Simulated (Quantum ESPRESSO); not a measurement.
## PbF2 (Fluorocronite): zone-centre phonons

Aim: the zone-centre modes of PbF2 (Fluorocronite).

Program: Quantum ESPRESSO 7.5. Level of theory: DFT PBE, scalar-relativistic, plane waves, GBRV ultrasoft pseudopotentials. Results are calculated unless marked as measured.

The database entry behind the starting cell differs from later determinations by our own check (0.1 to 0.3 % short, probably kX units), so it need not match the best structure at ambient conditions.

## 1. The structure

The structure is cubic, space group Fm-3m (No. 225). The conventional cell has a = 5.927 Å, b = 5.927 Å, c = 5.927 Å, α = 90.00°, β = 90.00°, γ = 90.00°. Nearest to Pb lie 8 F at 2.57 Å. F has 4 Pb at 2.57 Å nearest. Farther neighbours and most contacts between anions are not listed.

## 2. A probe with smearing

A cheap run with smearing and empty bands tells whether the crystal has a gap, which decides between fixed occupations and smearing later on.

probe.in reads:

```
 &control
    calculation='scf',
    prefix='x',
    outdir='./tmp',
    pseudo_dir='./pseudo',
    tprnfor=.true.,
    tstress=.true.,
    verbosity='high',
 /
 &system
    ibrav=0,
    nat=3,
    ntyp=2,
    ecutwfc=55.0,
    ecutrho=440.0,
    occupations='smearing',
    smearing='gaussian',
    degauss=0.01,
 /
 &electrons
    conv_thr=1.0d-07,
    mixing_beta=0.7,
    electron_maxstep=100,
 /
ATOMIC_SPECIES
 Pb    207.2000  Pb.upf
 F      18.9984  F.upf
CELL_PARAMETERS angstrom
    -2.963660000    0.000000000    2.963660000
     0.000000000    2.963660000    2.963660000
    -2.963660000    2.963660000    0.000000000
ATOMIC_POSITIONS crystal
 Pb     0.000000000   0.000000000   0.000000000
 F      0.750000000   0.750000000   0.750000000
 F      0.250000000   0.250000000   0.250000000
K_POINTS automatic
 6 6 6 0 0 0
```

Command:

```console
> OMP_NUM_THREADS=1 mpirun -n 4 pw.x -nk 4 -in probe.in > probe.out
```

What it wrote:

```text
[banners, grids, parts of the stress and lines that vanish by symmetry left out]
Program PWSCF v.7.5
     Message from routine setup:
     using ibrav=0 with symmetry is DISCOURAGED, use correct ibrav instead
[...]
kinetic-energy cutoff     =      55.0000  Ry
     charge density cutoff     =     440.0000  Ry
     scf convergence threshold =      1.0E-07
[...]
Exchange-correlation=  SLA  PW   PBX  PBC
                           (   1   4   3   4   0   0   0)
[...]
48 Sym. Ops., with inversion, found
[...]
(     0          1          0      )
                  (     0          0          1      )
[...]
(  0.0000000  1.0000000  0.0000000 )
                  ( -0.0000000 -0.0000000  1.0000000 )
[...]
(     1          0         -1      )
                  (     0          0         -1      )
[...]
(     0          1         -1      )
                  (     0          1          0      )
[...]
( -1.0000000  0.0000000  0.0000000 )
                  (  0.0000000  1.0000000 -0.0000000 )
[...]
number of k points=    16  Gaussian smearing, width (Ry)=  0.0100
[...]
End of self-consistent calculation
[...]
the Fermi energy is     6.8563 ev
!    total energy              =    -261.59986550 Ry
[...]
convergence has been achieved in   8 iterations
[...]
atom    1 type  1   force =     0.00000000    0.00000000   -0.00000000
     atom    2 type  2   force =     0.00000000   -0.00000000    0.00000000
     atom    3 type  2   force =     0.00000000    0.00000000   -0.00000000
[...]
Total force =     0.000000     Total SCF correction =     0.000000
[...]
total   stress  (Ry/bohr**3)                   (kbar)     P=       24.99
[...]
XML data file, charge density, pseudopotentials, collected wavefunctions

   JOB DONE.
```

It took 4.7 s on 4 MPI ranks of Arm Neoverse V2, shared host; 18 s of CPU time.

This step gave:

```
volume per atom   : 17.35 Å³
pressure          : 2.499 GPa
gap on the k-mesh : 4.444 eV
```

A gap of 4.4 eV opens on this mesh, so the crystal is taken as an insulator; the start stands at 2.5 GPa.

## 3. Relaxation

The relaxation runs at a cutoff a fifth above that of the response, since stress converges more slowly with the basis than frequencies do. Forces and stress are brought to rest with tight thresholds.

relax.in reads:

```
 &control
    calculation='vc-relax',
    prefix='x',
    outdir='./tmp',
    pseudo_dir='./pseudo',
    tprnfor=.true.,
    tstress=.true.,
    forc_conv_thr=2.0d-05,
    etot_conv_thr=1.0d-07,
    nstep=40,
 /
 &system
    ibrav=0,
    nat=3,
    ntyp=2,
    ecutwfc=66,
    ecutrho=528.0,
    occupations='fixed',
    nbnd=16,
 /
 &electrons
    conv_thr=1.0d-11,
    mixing_beta=0.7,
    electron_maxstep=100,
 /
 &ions
 /
 &cell
    press_conv_thr=0.2,
 /
ATOMIC_SPECIES
 Pb    207.2000  Pb.upf
 F      18.9984  F.upf
CELL_PARAMETERS angstrom
    -2.963660000    0.000000000    2.963660000
     0.000000000    2.963660000    2.963660000
    -2.963660000    2.963660000    0.000000000
ATOMIC_POSITIONS crystal
 Pb     0.000000000   0.000000000   0.000000000
 F      0.750000000   0.750000000   0.750000000
 F      0.250000000   0.250000000   0.250000000
K_POINTS automatic
 6 6 6 0 0 0
```

Command:

```console
> OMP_NUM_THREADS=1 mpirun -n 4 pw.x -nk 4 -in relax.in > relax.out
```

What it wrote:

```text
[banners, grids, parts of the stress and lines that vanish by symmetry left out]
[banner, memory and clock lines left out]
Program PWSCF v.7.5

[...]
kinetic-energy cutoff     =      66.0000  Ry
     charge density cutoff     =     528.0000  Ry
     scf convergence threshold =      1.0E-11
[...]
energy convergence thresh.=      1.0E-07
     force convergence thresh. =      2.0E-05
     press convergence thresh. =      2.0E-01
     Exchange-correlation=  SLA  PW   PBX  PBC
                           (   1   4   3   4   0   0   0)
[...]
48 Sym. Ops., with inversion, found
[...]
number of k points=    16
[...]
End of self-consistent calculation
[...]
highest occupied, lowest unoccupied level (ev):     5.1535    9.5972
!    total energy              =    -261.60003339 Ry
[...]
convergence has been achieved in  12 iterations
[...]
atom    1 type  1   force =     0.00000000    0.00000000    0.00000000
     atom    2 type  2   force =    -0.00000000   -0.00000000    0.00000000
     atom    3 type  2   force =     0.00000000    0.00000000   -0.00000000
     Total force =     0.000000     Total SCF correction =     0.000000
[...]
total   stress  (Ry/bohr**3)                   (kbar)     P=       24.30
[...]
number of bfgs steps    =   0
[...]
CELL_PARAMETERS (angstrom)
[...]
ATOMIC_POSITIONS (crystal)
Pb               0.0000000000        0.0000000000        0.0000000000
F                0.7500000000        0.7500000000        0.7500000000
F                0.2500000000        0.2500000000        0.2500000000
[...]
New effective cutoffs (rho, wfc):  523.05   65.42
[...]
End of self-consistent calculation
[...]
highest occupied, lowest unoccupied level (ev):     4.9640    9.4069
!    total energy              =    -261.60061456 Ry
[...]
convergence has been achieved in   8 iterations
[...]
atom    1 type  1   force =     0.00000000    0.00000000    0.00000000
     atom    2 type  2   force =     0.00000000    0.00000000    0.00000000
     atom    3 type  2   force =     0.00000000    0.00000000   -0.00000000
     Total force =     0.000000     Total SCF correction =     0.000000
[...]
total   stress  (Ry/bohr**3)                   (kbar)     P=       14.93
[...]
number of bfgs steps    =   1
[...]
CELL_PARAMETERS (angstrom)
[...]
ATOMIC_POSITIONS (crystal)
Pb               0.0000000000        0.0000000000        0.0000000000
[...]
New effective cutoffs (rho, wfc):  518.34   64.84
[...]
End of self-consistent calculation
[...]
highest occupied, lowest unoccupied level (ev):     4.7628    9.2014
!    total energy              =    -261.60094515 Ry
[...]
convergence has been achieved in  10 iterations
[...]
atom    1 type  1   force =     0.00000000    0.00000000   -0.00000000
     atom    2 type  2   force =     0.00000000    0.00000000    0.00000000
     atom    3 type  2   force =    -0.00000000   -0.00000000   -0.00000000
     Total force =     0.000000     Total SCF correction =     0.000000
[...]
total   stress  (Ry/bohr**3)                   (kbar)     P=        5.26
[...]
number of bfgs steps    =   2
[...]
CELL_PARAMETERS (angstrom)
[...]
ATOMIC_POSITIONS (crystal)
[...]
New effective cutoffs (rho, wfc):  515.78   64.52
[...]
End of self-consistent calculation
[...]
highest occupied, lowest unoccupied level (ev):     4.6562    9.0898
!    total energy              =    -261.60099476 Ry
[...]
convergence has been achieved in  10 iterations
[...]
atom    1 type  1   force =     0.00000000    0.00000000    0.00000000
     atom    2 type  2   force =     0.00000000   -0.00000000    0.00000000
     atom    3 type  2   force =    -0.00000000    0.00000000   -0.00000000
     Total force =     0.000000     Total SCF correction =     0.000000
[...]
total   stress  (Ry/bohr**3)                   (kbar)     P=        0.20
[...]
number of bfgs steps    =   3
[...]
CELL_PARAMETERS (angstrom)
[...]
ATOMIC_POSITIONS (crystal)
[...]
New effective cutoffs (rho, wfc):  515.68   64.50
[...]
End of self-consistent calculation
[...]
highest occupied, lowest unoccupied level (ev):     4.6519    9.0854
!    total energy              =    -261.60099483 Ry
[...]
convergence has been achieved in   8 iterations
[...]
atom    1 type  1   force =    -0.00000000   -0.00000000    0.00000000
     atom    2 type  2   force =     0.00000000   -0.00000000    0.00000000
     atom    3 type  2   force =    -0.00000000    0.00000000   -0.00000000
     Total force =     0.000000     Total SCF correction =     0.000000
[...]
total   stress  (Ry/bohr**3)                   (kbar)     P=        0.00
[...]
bfgs converged in   5 scf cycles and   4 bfgs steps
[...]
End of BFGS Geometry Optimization
     Final enthalpy           =    -261.6009948335 Ry
     File ./tmp/x.bfgs deleted, as requested
[...]
CELL_PARAMETERS (angstrom)
[...]
ATOMIC_POSITIONS (crystal)
[...]
F                0.7500000000        0.7500000000        0.7500000000
F                0.2500000000        0.2500000000        0.2500000000
[...]
Final scf calculation at the relaxed structure.
[...]
kinetic-energy cutoff     =      66.0000  Ry
     charge density cutoff     =     528.0000  Ry
     scf convergence threshold =      1.0E-13
[...]
press convergence thresh. =      2.0E-01
     Exchange-correlation=  SLA  PW   PBX  PBC
                           (   1   4   3   4   0   0   0)
[...]
48 Sym. Ops., with inversion, found
[...]
number of k points=    16
[...]
End of self-consistent calculation
[...]
highest occupied, lowest unoccupied level (ev):     4.6519    9.0854
!    total energy              =    -261.60103049 Ry
[...]
convergence has been achieved in  15 iterations
[...]
atom    1 type  1   force =     0.00000000    0.00000000    0.00000000
     atom    2 type  2   force =     0.00000000   -0.00000000    0.00000000
     atom    3 type  2   force =    -0.00000000    0.00000000   -0.00000000
     Total force =     0.000000     Total SCF correction =     0.000000
[...]
total   stress  (Ry/bohr**3)                   (kbar)     P=       -0.05
[...]
XML data file, charge density, pseudopotentials, collected wavefunctions
```

Elapsed: 42 s, on 4 MPI ranks.

Relaxation path:

```csv
step,energy less that of the first step (eV),largest force (eV/Å),pressure (GPa),volume (Å³)
1,0.0000,0.0000,2.43,52.06
2,-0.0079,0.0000,1.49,52.71
3,-0.0124,0.0000,0.53,53.43
4,-0.0131,0.0000,0.02,53.83
5,-0.0131,0.0000,0.00,53.84
6,-0.0136,0.0000,-0.01,53.84
```

```csv
"conventional cell, symmetrised",before,after,change
a (Å),5.927,5.994,+1.1 %
b (Å),5.927,5.994,+1.1 %
c (Å),5.927,5.994,+1.1 %
volume (Å³/atom),17.35,17.95,+3.4 %
```

The relaxed structure:

```cif
data_structure
_symmetry_space_group_name_H-M 'P 1'
_symmetry_Int_Tables_number 1
_cell_length_a 4.2385
_cell_length_b 4.2385
_cell_length_c 4.2385
_cell_angle_alpha 60.000
_cell_angle_beta 60.000
_cell_angle_gamma 60.000
_cell_volume 53.84
loop_
_atom_site_label
_atom_site_type_symbol
_atom_site_fract_x
_atom_site_fract_y
_atom_site_fract_z
_atom_site_occupancy
Pb1 Pb 0.00000 0.00000 0.00000 1
F2 F 0.75000 0.75000 0.75000 1
F3 F 0.25000 0.25000 0.25000 1
```

The last row of the table of steps is pw.x's closing run on a basis chosen anew for the final cell, so its energy can jump.

Numbers from this step:

```yaml
volume_per_atom: 17.95 Å³
pressure: -0.005 GPa
gap_on_the_k_mesh: 4.433 eV
```

The volume changes by +3.4 % from the cell with which this run began.

## 4. Self-consistent run for the response

The response is built on this ground state, so it is converged far tighter than an energy would need. With a gap, occupations are fixed, which also allows the response to an electric field.

scf.in reads:

```
 &control
    calculation='scf',
    prefix='x',
    outdir='./tmp',
    pseudo_dir='./pseudo',
    tprnfor=.true.,
    tstress=.true.,
 /
 &system
    ibrav=0,
    nat=3,
    ntyp=2,
    ecutwfc=55.0,
    ecutrho=440.0,
    occupations='fixed',
    nbnd=16,
 /
 &electrons
    conv_thr=1.0d-12,
    mixing_beta=0.7,
    electron_maxstep=100,
 /
ATOMIC_SPECIES
 Pb    207.2000  Pb.upf
 F      18.9984  F.upf
CELL_PARAMETERS angstrom
    -2.997081940    0.000000000    2.997081940
     0.000000000    2.997081940    2.997081940
    -2.997081940    2.997081940    0.000000000
ATOMIC_POSITIONS crystal
 Pb     0.000000000   0.000000000   0.000000000
 F      0.750000000   0.750000000   0.750000000
 F      0.250000000   0.250000000   0.250000000
K_POINTS automatic
 8 8 8 0 0 0
```

Command:

```console
> OMP_NUM_THREADS=1 mpirun -n 4 pw.x -nk 4 -in scf.in > scf.out
```

What it wrote:

```text
[banners, grids, parts of the stress and lines that vanish by symmetry left out]
[banner, memory and clock lines left out]
Program PWSCF v.7.5

[...]
kinetic-energy cutoff     =      55.0000  Ry
     charge density cutoff     =     440.0000  Ry
     scf convergence threshold =      1.0E-12
[...]
Exchange-correlation=  SLA  PW   PBX  PBC
                           (   1   4   3   4   0   0   0)
[...]
48 Sym. Ops., with inversion, found
[...]
number of k points=    29
[...]
End of self-consistent calculation
[...]
highest occupied, lowest unoccupied level (ev):     4.6614    9.0854
!    total energy              =    -261.60086393 Ry
[...]
convergence has been achieved in  14 iterations
[...]
atom    1 type  1   force =     0.00000000    0.00000000   -0.00000000
     atom    2 type  2   force =    -0.00000000   -0.00000000    0.00000000
     atom    3 type  2   force =     0.00000000    0.00000000    0.00000000
     Total force =     0.000000     Total SCF correction =     0.000000
[...]
total   stress  (Ry/bohr**3)                   (kbar)     P=        0.27
[...]
XML data file, charge density, pseudopotentials, collected wavefunctions
```

Elapsed: 11 s, on 4 MPI ranks.

Numbers from this step:

```
pressure          : 0.02700 GPa
gap on the k-mesh : 4.424 eV
```

The cell stands at 0.027 GPa, close enough for phonons.

(Continued in part 2 of 5.)

[Host names and launcher messages were left out of these logs when they were recorded.]

[Logs are printed without paths, hosts, clocks, repeated set-up lines and the standing remarks that a program may print on its own settings, such as how far it seeks lower states.]

[Hosts, paths, dates, database ids (printed as entryN), source tags and the programs' standing remarks are cut or masked in the printed files.]
